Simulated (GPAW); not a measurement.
## Ballistic transport through a Na chain with one Pt atom in line, from relaxation to T(E)

How well does a Na chain with one Pt atom in line conduct once its atoms have relaxed, and how much do cheaper levels lose?

Method: GPAW LCAO, PAW setups; relaxation of the junction within the symmetry of its start, lead ends held, in the first sound run; inputs show where later runs differ, in GPAW 26.7.0.

Most raw output is cut from this account.

**1. The structure**

The cell holds 15 atoms: 14 Na and 1 Pt. Its edges and angles: a = 9.000 Å, b = 9.000 Å, c = 48.357 Å, α = 90.0°, β = 90.0°, γ = 90.0°. Regions: left lead, 7 atoms (7 Na); channel, 1 atom (1 Pt); right lead, 7 atoms (7 Na). Vacuum lies along a and b. The structure is stacked along c, and the current runs across the ab planes.

**2. Relaxation**

Transmission follows bond lengths closely, so the atoms between the held lead ends are relaxed first, within whatever symmetry the start has.

run.py reads:

```python
import json
from ase import Atoms
from ase.constraints import FixAtoms
from ase.optimize import BFGS
from gpaw import GPAW, FermiDirac

device = Atoms(
    ['Na', 'Na', 'Na', 'Na', 'Na', 'Na', 'Na', 'Pt', 'Na', 'Na', 'Na', 'Na', 'Na', 'Na', 'Na'],
    positions=[
        [4.50000, 4.50000, 1.65000],
        [4.50000, 4.50000, 4.95000],
        [4.50000, 4.50000, 8.25000],
        [4.50000, 4.50000, 11.55000],
        [4.50000, 4.50000, 14.85000],
        [4.50000, 4.50000, 18.15000],
        [4.50000, 4.50000, 21.45000],
        [4.50000, 4.50000, 24.17850],
        [4.50000, 4.50000, 26.90700],
        [4.50000, 4.50000, 30.20700],
        [4.50000, 4.50000, 33.50700],
        [4.50000, 4.50000, 36.80700],
        [4.50000, 4.50000, 40.10700],
        [4.50000, 4.50000, 43.40700],
        [4.50000, 4.50000, 46.70700]],
    cell=[[9.0, 0.0, 0.0], [0.0, 9.0, 0.0], [0.0, 0.0, 48.357]],
    pbc=True)

device.set_constraint(FixAtoms([0, 1, 2, 3, 4, 5, 9, 10, 11, 12, 13, 14]))
device.calc = GPAW(mode='lcao', basis='dzp', xc='PBE', h=0.18,
                   kpts={'size': (1, 1, 2), 'gamma': True},
                   symmetry={'tolerance': 1e-3, 'extra_ids': [1, 1, 1, 1, 1, 1, 0, 0, 0, 1, 1, 1, 1, 1, 1]},
                   occupations=FermiDirac(0.1), maxiter=250,
                   mixer=dict(beta=0.1, nmaxold=8, weight=100.0),
                   convergence=dict(density=0.0001), txt='relax.txt')
path = []
opt = BFGS(device, maxstep=0.15)
opt.attach(lambda: path.append((device.get_potential_energy(), device.positions.tolist(), device.get_forces().tolist())))
relaxed = bool(opt.run(fmax=0.05, steps=50))
json.dump(dict(relaxed=relaxed, path=path, positions=device.positions.tolist(), moments=device.get_magnetic_moments().tolist(),
               forces=device.get_forces(apply_constraint=False).tolist()), open('result.json', 'w'))
```

The run is started by

```sh
$ OMP_NUM_THREADS=1 OPENBLAS_NUM_THREADS=1 python run.py
```

It took 7.9 min on 1 thread of Arm Neoverse V1, shared host; peak memory 2.3 GiB.

The steps of the relaxation:

| step | energy less that of the first step (eV) | largest force (eV/Å) |
| --- | --- | --- |
| 1 | 0.0000 | 0.2748 |
| 2 | -0.0027 | 0.2646 |
| 3 | -0.0315 | 0.0699 |
| 4 | -0.0311 | 0.0035 |

The atoms that moved most (Å):

| atom | dx | dy | dz | length |
| --- | --- | --- | --- | --- |
| Na7 | 0.000 | 0.000 | 0.084 | 0.084 |
| Na9 | 0.000 | 0.000 | -0.084 | 0.084 |

The relaxation lowered the energy of the cell by 0.0311 eV (energies extrapolated to zero smearing; the optimiser's log prints free energies). The largest force left on a free atom is 0.0035 eV/Å.

**3. GPAW, dzp**

Localised orbitals split the wire into layers that couple to their neighbours alone, which is what the Green's function method needs; double zeta with polarisation is the usual level for numbers.

This step: GPAW LCAO, PAW setups; Landauer transmission from Green's functions with principal layers (ASE), zero bias (GPAW 26.7.0).

run.py reads:

```python
import json
import numpy as np
from ase import Atoms
from ase.transport.calculators import TransportCalculator
from gpaw import GPAW, FermiDirac
from gpaw.lcao.tools import get_lcao_hamiltonian
from scipy.linalg import eigh

# The junction with lead layers at both ends, along the third cell vector
device = Atoms(
    ['Na', 'Na', 'Na', 'Na', 'Na', 'Na', 'Na', 'Pt', 'Na', 'Na', 'Na', 'Na', 'Na', 'Na', 'Na'],
    positions=[
        [4.50000, 4.50000, 1.65000],
        [4.50000, 4.50000, 4.95000],
        [4.50000, 4.50000, 8.25000],
        [4.50000, 4.50000, 11.55000],
        [4.50000, 4.50000, 14.85000],
        [4.50000, 4.50000, 18.15000],
        [4.50000, 4.50000, 21.53405],
        [4.50000, 4.50000, 24.17850],
        [4.50000, 4.50000, 26.82295],
        [4.50000, 4.50000, 30.20700],
        [4.50000, 4.50000, 33.50700],
        [4.50000, 4.50000, 36.80700],
        [4.50000, 4.50000, 40.10700],
        [4.50000, 4.50000, 43.40700],
        [4.50000, 4.50000, 46.70700]],
    cell=[[9.0, 0.0, 0.0], [0.0, 9.0, 0.0], [0.0, 0.0, 48.357]],
    pbc=True)

# One principal layer of the lead: the first 4 atoms of the device
lead = Atoms(
    ['Na', 'Na', 'Na', 'Na'],
    positions=[
        [4.50000, 4.50000, 1.65000],
        [4.50000, 4.50000, 4.95000],
        [4.50000, 4.50000, 8.25000],
        [4.50000, 4.50000, 11.55000]],
    cell=[[9.0, 0.0, 0.0], [0.0, 9.0, 0.0], [0.0, 0.0, 13.2]],
    pbc=True)

settings = dict(mode='lcao', basis='dzp', xc='PBE', h=0.2,
                occupations=FermiDirac(0.1), maxiter=250,
                mixer=dict(beta=0.1, nmaxold=8, weight=100.0),
                convergence=dict(density=0.0001))
energies = np.arange(-2, 2 + 1e-9, 0.025)
eta = 0.0001
n1, n2 = 1, 1
# k and -k transmit alike, so half of the mesh across the current serves
mesh = [(i, j) for i in range(n1) for j in range(n2) if (i, j) <= (-i % n1, -j % n2)]
weights = np.array([1 if (i, j) == (-i % n1, -j % n2) else 2 for i, j in mesh]) / (n1 * n2)

# [... helper functions left out ...]
fermi_lead = ground_state(lead, (1, 1, 9), 'lead.txt')
fermi_device = ground_state(device, (1, 1, 2), 'device.txt')
# [... loop over the mesh left out, but for ...]
        # Shift the lead onto the potential of the device's first layer
        shift = ((H[:, 0, 0] - H0[:, 0, 0]) / S0[0, 0]).real.mean()
# [...]
kT = 8.617333e-5 * 300
bias = [0.1, 0.2, 0.5, 1.0, 1.5, 2.0]
# [... integrals and printing left out ...]
```

The job ended after 2 min (1 thread; peak memory 1.7 GiB).

This step gave:

```yaml
conductance: 0.3043 G₀
thermopower: -2.060 μV/K
largest_coupling_past_the_next_principal_layer: 4.16e-12 eV
largest_misfit_of_the_first_principal_layer: 0.04772 eV
shift_that_aligns_the_lead: 5.95e-4 eV
basis_functions_of_the_junction: 265
basis_functions_of_a_principal_layer: 68
transmission_at_the_fermi_level_one_spin: 0.3058
open_channels_of_the_lead_at_the_fermi_level_one_spin: 1
```

One spin. The transmission, zone mean by energy, zero at the Fermi level:

| energy (eV) | transmission, zone mean |
| --- | --- |
| -2.000 | 7.4e-11 |
| -1.800 | 7.0e-11 |
| -1.600 | 5.8e-11 |
| -1.400 | 8.3e-11 |
| -1.200 | 7.2e-11 |
| -1.000 | 4.8e-11 |
| -0.825 | 0.194 |
| -0.800 | 0.0735 |
| -0.600 | 0.0902 |
| -0.425 | 0.136 |
| -0.400 | 0.130 |
| -0.200 | 0.259 |
| 0.000 | 0.306 |
| 0.200 | 0.308 |
| 0.400 | 0.322 |
| 0.600 | 0.360 |
| 0.800 | 0.403 |
| 1.000 | 0.442 |
| 1.200 | 0.474 |
| 1.400 | 0.492 |
| 1.450 | 0.493 |
| 1.600 | 0.482 |
| 1.800 | 0.429 |
| 2.000 | 0.324 |

Crossings of the lead's bands, unfolded to its shortest repeat. Open channels, zone mean against energy, zero at the Fermi level:

| energy (eV) | open channels, zone mean |
| --- | --- |
| -0.900 | 0 |
| -0.800 | 1 |
| -0.700 | 1 |
| -0.600 | 1 |
| -0.500 | 1 |
| -0.400 | 1 |
| -0.300 | 1 |
| -0.200 | 1 |
| -0.100 | 1 |
| 0.000 | 1 |
| 0.100 | 1 |
| 0.200 | 1 |
| 0.300 | 1 |
| 0.400 | 1 |
| 0.500 | 1 |
| 0.600 | 1 |
| 0.700 | 1 |
| 0.800 | 1 |
| 0.900 | 1 |
| 1.000 | 1 |
| 1.100 | 1 |
| 1.200 | 1 |
| 1.300 | 1 |
| 1.400 | 1 |
| 1.500 | 1 |
| 1.600 | 1 |
| 1.700 | 1 |
| 1.800 | 3 |
| 1.900 | 3 |
| 2.000 | 3 |

Not self-consistent under bias; the bias window is split evenly. The current through one cell, from the zero-bias transmission by bias:

| bias (V) | current through one cell, from the zero-bias transmission (μA) |
| --- | --- |
| 0.100 | 2.35 |
| 0.200 | 4.68 |
| 0.500 | 11.4 |
| 1.000 | 20.7 |
| 1.500 | 29.4 |
| 2.000 | 38.0 |

Transmission of the three most open eigenchannels against energy, zero at the Fermi level:

| energy (eV) | channel 1 | channel 2 | channel 3 |
| --- | --- | --- | --- |
| -0.900 | 1.5e-10 | 0 | 0 |
| -0.800 | 0.0735 | 8.1e-10 | 0 |
| -0.700 | 0.0617 | 3.5e-12 | 0 |
| -0.600 | 0.0902 | 3.2e-11 | 0 |
| -0.500 | 0.120 | 4.4e-11 | 0 |
| -0.400 | 0.130 | 4.5e-11 | 2.6e-12 |
| -0.300 | 0.224 | 5.2e-11 | 0 |
| -0.200 | 0.259 | 5.1e-11 | 0 |
| -0.100 | 0.291 | 5.0e-11 | 0 |
| 0.000 | 0.306 | 4.8e-11 | 0 |
| 0.100 | 0.308 | 4.7e-11 | 0 |
| 0.200 | 0.308 | 4.5e-11 | 0 |
| 0.300 | 0.311 | 4.3e-11 | 0 |
| 0.400 | 0.322 | 4.2e-11 | 0 |
| 0.500 | 0.339 | 4.0e-11 | 0 |
| 0.600 | 0.360 | 3.8e-11 | 0 |
| 0.700 | 0.382 | 3.6e-11 | 0 |
| 0.800 | 0.403 | 3.4e-11 | 0 |
| 0.900 | 0.424 | 3.2e-11 | 0 |
| 1.000 | 0.442 | 3.0e-11 | 0 |
| 1.100 | 0.460 | 2.8e-11 | 0 |
| 1.200 | 0.474 | 2.6e-11 | 0 |
| 1.300 | 0.486 | 2.4e-11 | 0 |
| 1.400 | 0.492 | 2.2e-11 | 0 |
| 1.500 | 0.491 | 2.0e-11 | 0 |
| 1.600 | 0.482 | 1.8e-11 | 0 |
| 1.700 | 0.463 | 1.6e-11 | 0 |
| 1.800 | 0.428 | 5.9e-4 | 5.9e-4 |
| 1.900 | 0.373 | 0.00546 | 0.00546 |
| 2.000 | 0.286 | 0.0188 | 0.0188 |

Couplings past the next layer reach 4.2e-12 eV, small enough to drop; the matrix elements of the cell's first layer differ from the bulk lead's by up to 0.048 eV. That layer keeps its own values in the calculation, and only beyond it is the lead taken as perfect. The Fermi levels of lead and junction count from different zeros of potential, one for each periodic cell; with both set to zero, the small remaining shift is what aligns them. Without spin-orbit coupling, which is large for these atoms, channel counts and T are those of the scalar-relativistic bands. By hand: G = 0.3043 × 77.48 μS = 23.6 μS, a resistance of 42.4 kΩ; at 0.1 V a linear junction would pass 2.36 μA, and the integral over the bias window gives 2.35 μA. Mott's formula, S = -(π²/3)(k_B²T/e) d ln T/dE, has the prefactor 7.33 μV/K·eV at 300 K; T = 0.3035 at -0.025 eV and 0.3072 at 0.025 eV give a slope of 0.239 per eV and S = -1.75 μV/K, beside -2.06 μV/K from the thermal integral, which interpolates the same grid.

**4. GPAW, szp: basis = "szp(dzp)"**

The second zeta is dropped, the polarisation orbitals stay.

Changes to run.py since step 3:

```diff
@@ -41,3 +41,3 @@
 
-settings = dict(mode='lcao', basis='dzp', xc='PBE', h=0.2,
+settings = dict(mode='lcao', basis='szp(dzp)', xc='PBE', h=0.2,
                 occupations=FermiDirac(0.1), maxiter=250,
```

Wall time 91 s (1 thread); peak memory 1.6 GiB.

This step gave:

* conductance: 0.3396 G₀
* thermopower: -2.843 μV/K
* largest coupling past the next principal layer: 4.06e-12 eV
* largest misfit of the first principal layer: 0.04598 eV
* shift that aligns the lead: -2.93e-4 eV
* basis functions of the junction: 155
* basis functions of a principal layer: 40
* transmission at the Fermi level (one spin): 0.3411

One spin. The transmission, zone mean by energy, zero at the Fermi level:

energy (eV), transmission, zone mean and a bar:
```
   -2.000      0.000 
   -1.800      0.000 
   -1.600      0.000 
   -1.400      0.000 
   -1.200      0.000 
   -1.000      0.000 
   -0.800      0.014 #
   -0.600      0.080 ####
   -0.400      0.169 #########
   -0.200      0.281 ###############
    0.000      0.341 ##################
    0.200      0.351 ###################
    0.400      0.375 ####################
    0.600      0.422 ######################
    0.800      0.474 #########################
    1.000      0.518 ###########################
    1.200      0.551 #############################
    1.400      0.569 ##############################
    1.450      0.569 ##############################
    1.600      0.561 ##############################
    1.800      0.516 ###########################
    2.000      0.492 ##########################
```

Crossings of the lead's bands, unfolded to its shortest repeat. Table of open channels, zone mean by energy, zero at the Fermi level:

energy (eV), open channels, zone mean and a bar:
```
   -1.000       0.00 
   -0.800       1.00 ##########
   -0.600       1.00 ##########
   -0.400       1.00 ##########
   -0.200       1.00 ##########
    0.000       1.00 ##########
    0.200       1.00 ##########
    0.400       1.00 ##########
    0.600       1.00 ##########
    0.800       1.00 ##########
    1.000       1.00 ##########
    1.200       1.00 ##########
    1.400       1.00 ##########
    1.600       1.00 ##########
    1.800       3.00 ##############################
    2.000       3.00 ##############################
```

Not self-consistent under bias; the bias window is split evenly. Current through one cell, from the zero-bias transmission against bias:

| bias (V) | current through one cell, from the zero-bias transmission (μA) |
| --- | --- |
| 0.100 | 2.63 |
| 0.200 | 5.23 |
| 0.500 | 12.7 |
| 1.000 | 23.6 |
| 1.500 | 33.3 |
| 2.000 | 42.9 |

Transmission of the three most open eigenchannels against energy, zero at the Fermi level:

| energy (eV) | channel 1 | channel 2 | channel 3 |
| --- | --- | --- | --- |
| -0.900 | 7.9e-10 | 0 | 0 |
| -0.800 | 0.0139 | 1.6e-10 | 0 |
| -0.700 | 0.0414 | 4.6e-10 | 0 |
| -0.600 | 0.0801 | 5.0e-10 | 0 |
| -0.500 | 0.124 | 4.6e-10 | 0 |
| -0.400 | 0.169 | 5.4e-11 | 0 |
| -0.300 | 0.228 | 8.1e-10 | 0 |
| -0.200 | 0.281 | 6.8e-10 | 0 |
| -0.100 | 0.321 | 6.4e-10 | 0 |
| 0.000 | 0.341 | 6.2e-10 | 0 |
| 0.100 | 0.348 | 6.0e-10 | 0 |
| 0.200 | 0.351 | 5.8e-10 | 0 |
| 0.300 | 0.360 | 5.7e-10 | 0 |
| 0.400 | 0.375 | 5.6e-10 | 0 |
| 0.500 | 0.397 | 5.4e-10 | 0 |
| 0.600 | 0.422 | 5.3e-10 | 0 |
| 0.700 | 0.449 | 5.1e-10 | 0 |
| 0.800 | 0.474 | 5.0e-10 | 0 |
| 0.900 | 0.497 | 4.8e-10 | 0 |
| 1.000 | 0.518 | 4.7e-10 | 0 |
| 1.100 | 0.536 | 4.5e-10 | 0 |
| 1.200 | 0.551 | 4.4e-10 | 0 |
| 1.300 | 0.563 | 4.2e-10 | 0 |
| 1.400 | 0.569 | 4.0e-10 | 0 |
| 1.500 | 0.568 | 3.9e-10 | 0 |
| 1.600 | 0.561 | 3.7e-10 | 0 |
| 1.700 | 0.543 | 3.5e-10 | 0 |
| 1.800 | 0.513 | 0.00144 | 0.00144 |
| 1.900 | 0.463 | 0.0162 | 0.0162 |
| 2.000 | 0.383 | 0.0547 | 0.0547 |

The conductance, 0.340 G₀, lies 12 % above that of the dzp run.

**5. Minimal basis**

One function for each valence shell of the setup, as for a first survey of a large system.

Changes to run.py since step 4:

```diff
@@ -41,3 +41,3 @@
 
-settings = dict(mode='lcao', basis='szp(dzp)', xc='PBE', h=0.2,
+settings = dict(mode='lcao', basis='sz(dzp)', xc='PBE', h=0.2,
                 occupations=FermiDirac(0.1), maxiter=250,
```

Run time: 70 s. Hardware: 1 thread; peak memory 1.5 GiB.

Numbers from this step:

```yaml
conductance: 0.4124 G₀
thermopower: -2.048 μV/K
largest_coupling_past_the_next_principal_layer: 4.26e-12 eV
largest_misfit_of_the_first_principal_layer: 0.05228 eV
shift_that_aligns_the_lead: -2.18e-4 eV
basis_functions_of_the_junction: 110
basis_functions_of_a_principal_layer: 28
transmission_at_the_fermi_level_one_spin: 0.4140
```

One spin. Transmission, zone mean against energy, zero at the Fermi level:

| energy (eV) | transmission, zone mean |
| --- | --- |
| -2.000 | 0 |
| -1.900 | 0 |
| -1.800 | 0 |
| -1.700 | 0 |
| -1.600 | 0 |
| -1.500 | 0 |
| -1.400 | 0 |
| -1.300 | 0 |
| -1.200 | 0 |
| -1.100 | 0 |
| -1.000 | 0 |
| -0.900 | 5.3e-12 |
| -0.800 | 0.0242 |
| -0.700 | 0.0622 |
| -0.600 | 0.109 |
| -0.500 | 0.156 |
| -0.400 | 0.192 |
| -0.325 | 0.455 |
| -0.300 | 0.342 |
| -0.200 | 0.358 |
| -0.100 | 0.395 |
| 0.000 | 0.414 |
| 0.100 | 0.419 |
| 0.200 | 0.420 |
| 0.300 | 0.427 |
| 0.400 | 0.441 |
| 0.500 | 0.461 |
| 0.600 | 0.486 |
| 0.700 | 0.512 |
| 0.800 | 0.536 |
| 0.900 | 0.558 |
| 1.000 | 0.578 |
| 1.100 | 0.596 |
| 1.200 | 0.610 |
| 1.300 | 0.620 |
| 1.400 | 0.626 |
| 1.500 | 0.626 |
| 1.600 | 0.619 |
| 1.700 | 0.603 |
| 1.800 | 0.581 |
| 1.900 | 0.588 |
| 2.000 | 0.654 |

The conductance, 0.412 G₀, lies 36 % above that of the dzp run.

**6. RPBE in the dzp basis: xc = "RPBE"**

Back in the dzp basis, the functional changes from PBE to RPBE, to set the spread between functionals beside that between bases.

Changes to run.py since step 5:

```diff
@@ -41,3 +41,3 @@
 
-settings = dict(mode='lcao', basis='sz(dzp)', xc='PBE', h=0.2,
+settings = dict(mode='lcao', basis='dzp', xc='RPBE', h=0.2,
                 occupations=FermiDirac(0.1), maxiter=250,
```

The job ended after 2 min (1 thread; peak memory 1.7 GiB).

Numbers from this step:

| Property | Result |
| --- | --- |
| conductance | 0.2920 G₀ |
| largest coupling past the next principal layer | 2.11e-11 eV |
| largest misfit of the first principal layer | 0.05148 eV |
| shift that aligns the lead | -2.44e-4 eV |
| basis functions of the junction | 265 |
| basis functions of a principal layer | 68 |
| transmission at the Fermi level (one spin) | 0.2934 |

The conductance, 0.292 G₀, lies 4.0 % below that of the dzp run.

**7. The structure as built: geometry = "as built"**

The dzp basis with PBE on the structure as first built shows what the relaxation was worth.

Changes to run.py since step 6:

```diff
@@ -18,5 +18,5 @@
         [4.50000, 4.50000, 18.15000],
-        [4.50000, 4.50000, 21.53405],
+        [4.50000, 4.50000, 21.45000],
         [4.50000, 4.50000, 24.17850],
-        [4.50000, 4.50000, 26.82295],
+        [4.50000, 4.50000, 26.90700],
         [4.50000, 4.50000, 30.20700],
@@ -41,3 +41,3 @@
 
-settings = dict(mode='lcao', basis='dzp', xc='RPBE', h=0.2,
+settings = dict(mode='lcao', basis='dzp', xc='PBE', h=0.2,
                 occupations=FermiDirac(0.1), maxiter=250,
```

The job ended after 2.1 min (1 thread; peak memory 1.7 GiB).

This step gave:

```
conductance                                    : 0.3087 G₀
largest coupling past the next principal layer : 4.16e-12 eV
largest misfit of the first principal layer    : 0.05284 eV
shift that aligns the lead                     : -4.75e-4 eV
transmission at the Fermi level (one spin)     : 0.3101
```

One spin. Transmission, zone mean against energy, zero at the Fermi level:

| energy (eV) | transmission, zone mean |
| --- | --- |
| -2.000 | 7.6e-11 |
| -1.900 | 7.5e-11 |
| -1.800 | 7.3e-11 |
| -1.700 | 7.1e-11 |
| -1.600 | 6.5e-11 |
| -1.500 | 3.3e-11 |
| -1.400 | 9.5e-11 |
| -1.300 | 8.2e-11 |
| -1.200 | 7.8e-11 |
| -1.100 | 7.3e-11 |
| -1.000 | 5.9e-11 |
| -0.900 | 1.4e-10 |
| -0.825 | 0.163 |
| -0.800 | 0.0747 |
| -0.700 | 0.0725 |
| -0.600 | 0.106 |
| -0.500 | 0.140 |
| -0.400 | 0.162 |
| -0.300 | 0.254 |
| -0.200 | 0.276 |
| -0.100 | 0.301 |
| 0.000 | 0.310 |
| 0.100 | 0.307 |
| 0.200 | 0.301 |
| 0.300 | 0.300 |
| 0.400 | 0.307 |
| 0.500 | 0.319 |
| 0.600 | 0.337 |
| 0.700 | 0.356 |
| 0.800 | 0.376 |
| 0.900 | 0.396 |
| 1.000 | 0.416 |
| 1.100 | 0.435 |
| 1.200 | 0.452 |
| 1.300 | 0.466 |
| 1.400 | 0.477 |
| 1.500 | 0.481 |
| 1.600 | 0.477 |
| 1.700 | 0.463 |
| 1.800 | 0.435 |
| 1.900 | 0.393 |
| 2.000 | 0.333 |

The conductance, 0.309 G₀, lies 1.4 % above that of the dzp run.

**8. All levels side by side**

Times are for 1 thread of Arm Neoverse V1, shared host. Results by setting:

| no. | run | conductance (G₀) | time | memory (GiB) |
| --- | --- | --- | --- | --- |
| 1 | dzp | 0.3043 | 2 min | 1.7 |
| 2 | szp | 0.3396 | 91 s | 1.6 |
| 3 | sz | 0.4124 | 70 s | 1.5 |
| 4 | dzp RPBE | 0.2920 | 2 min | 1.7 |
| 5 | asbuilt | 0.3087 | 2.1 min | 1.7 |

[end of part 1 of 2]

[Logs are printed without paths, hosts, clocks, repeated set-up lines and the standing remarks that a program may print on its own settings, such as how far it seeks lower states.]

[Hosts, paths, dates, database ids (printed as entryN), source tags and the programs' standing remarks are cut or masked in the printed files.]
